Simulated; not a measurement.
# KZnIF2 (built on the sites of a database entry of KZnF3), mode at q = (-0.5, 0, -0.5) of 187.0i cm⁻¹, pattern of space group no. 127: energy from the parent against largest atomic shift, fitted and tested on a withheld row

System: KZnIF2 (built on the sites of a database entry of KZnF3), mode at q = (-0.5, 0, -0.5) of 187.0i cm⁻¹, pattern of space group no. 127, 2 K, 2 Zn, 4 F and 2 I in the cell. Cell as run: a = 5.323, b = 6.197, c = 6.197 Å, angles 90.0, 90.0, 90.0°, 10 atoms. From the study “KZnIF2 (built on the sites of a database entry of KZnF3): a soft mode frozen in”.

Method: DFT PBEsol, scalar-relativistic, plane waves, PAW. Settings shared by all rows: cutoff 420 eV. Of the 2 patterns followed to their end from this parent, this one ends 0.836 meV/atom above the lowest, I4/mcm. Another end point lies within 1 meV/atom; how such a difference moves with mesh and cutoff was not tested. Each path keeps the symmetry of its pattern, so a lower phase may lie along a pattern not tried. The q mesh stands for a supercell only 8.8 Å across, so branches between the solved wavevectors are rough. The volume moved by more than a tenth on the k mesh of the start, so the energy gain is rough. Spin-orbit coupling is left out, which can matter for the heavy elements here.

The table, with one value held back:

```csv
largest atomic shift (Å),energy from the parent (meV/atom)
0,0.00
0.04,-0.77
0.08,-2.99
0.14,-8.25
0.22,?
0.32,-14.04
0.45,44.16
```

Choose a law, fit it, and give the withheld energy from the parent (largest atomic shift = 0.22 Å).

**Law.** Measured from the parent, where it is zero, the energy is expanded in even powers of the amplitude, as for a mode whose two signs are alike. In symbols, E = c2 u² + c4 u⁴ + c6 u⁶, with energy from the parent in meV/atom.

**Fit.** Least squares on 5 rows gives c2 = -487.062, c4 = 3351.42 and c6 = 645.622.

```csv
largest atomic shift (Å),computed,fit,computed − fit
0.04,-0.77,-0.771,0.001
0.08,-2.99,-2.980,-0.010
0.14,-8.25,-8.254,0.004
0.32,-14.04,-14.040,0.000
0.45,44.16,44.160,0.000
```

The quadratic term is negative, so the parent is unstable along this mode; the fit's minimum lies at u = 0.267 Å, 17.5 meV/atom down.

**Prediction.** At largest atomic shift = 0.22 Å the law predicts -15.650 meV/atom. The computed value is -15.58 meV/atom, 0.070 above the prediction (0.4 % of it). The row lies between fitted rows, so this is an interpolation. The miss is 14 times the rms residual of the fit, 0.005.

Wall times in the study that this comes from, which may hold more runs than are used here (PBEsol, KZnIF2, cutoff 420 eV), all on 8 threads of Arm Neoverse V2, shared host:

| run | atoms | k-mesh | q-mesh | runs | wall time |
| --- | --- | --- | --- | --- | --- |
| SCF | 5 | 4×4×4 | – | 1 | 0.63 s |
| cell relaxation | 5 | 6×6×6 | – | 1 | 11 s |
| cell relaxation | 5 | 6×4×6 | – | 2 | 2.5 to 3.4 s each |
| DFPT phonons | 5 | 6×4×6 | – | 1 | 43 s |
| DFPT phonons | 5 | 6×4×6 | 2×2×2 | 1 | 1.8 min |
| SCF | 10 | 4×4×4 | – | 14 | 1.5 to 2.5 s each |
| cell relaxation | 10 | 4×4×4 | – | 1 | 23 s |

[Logs are printed without paths, hosts, clocks, repeated set-up lines and the standing remarks that a program may print on its own settings, such as how far it seeks lower states.]

[Hosts, paths, dates, database ids (printed as entryN), source tags and the programs' standing remarks are cut or masked in the printed files.]
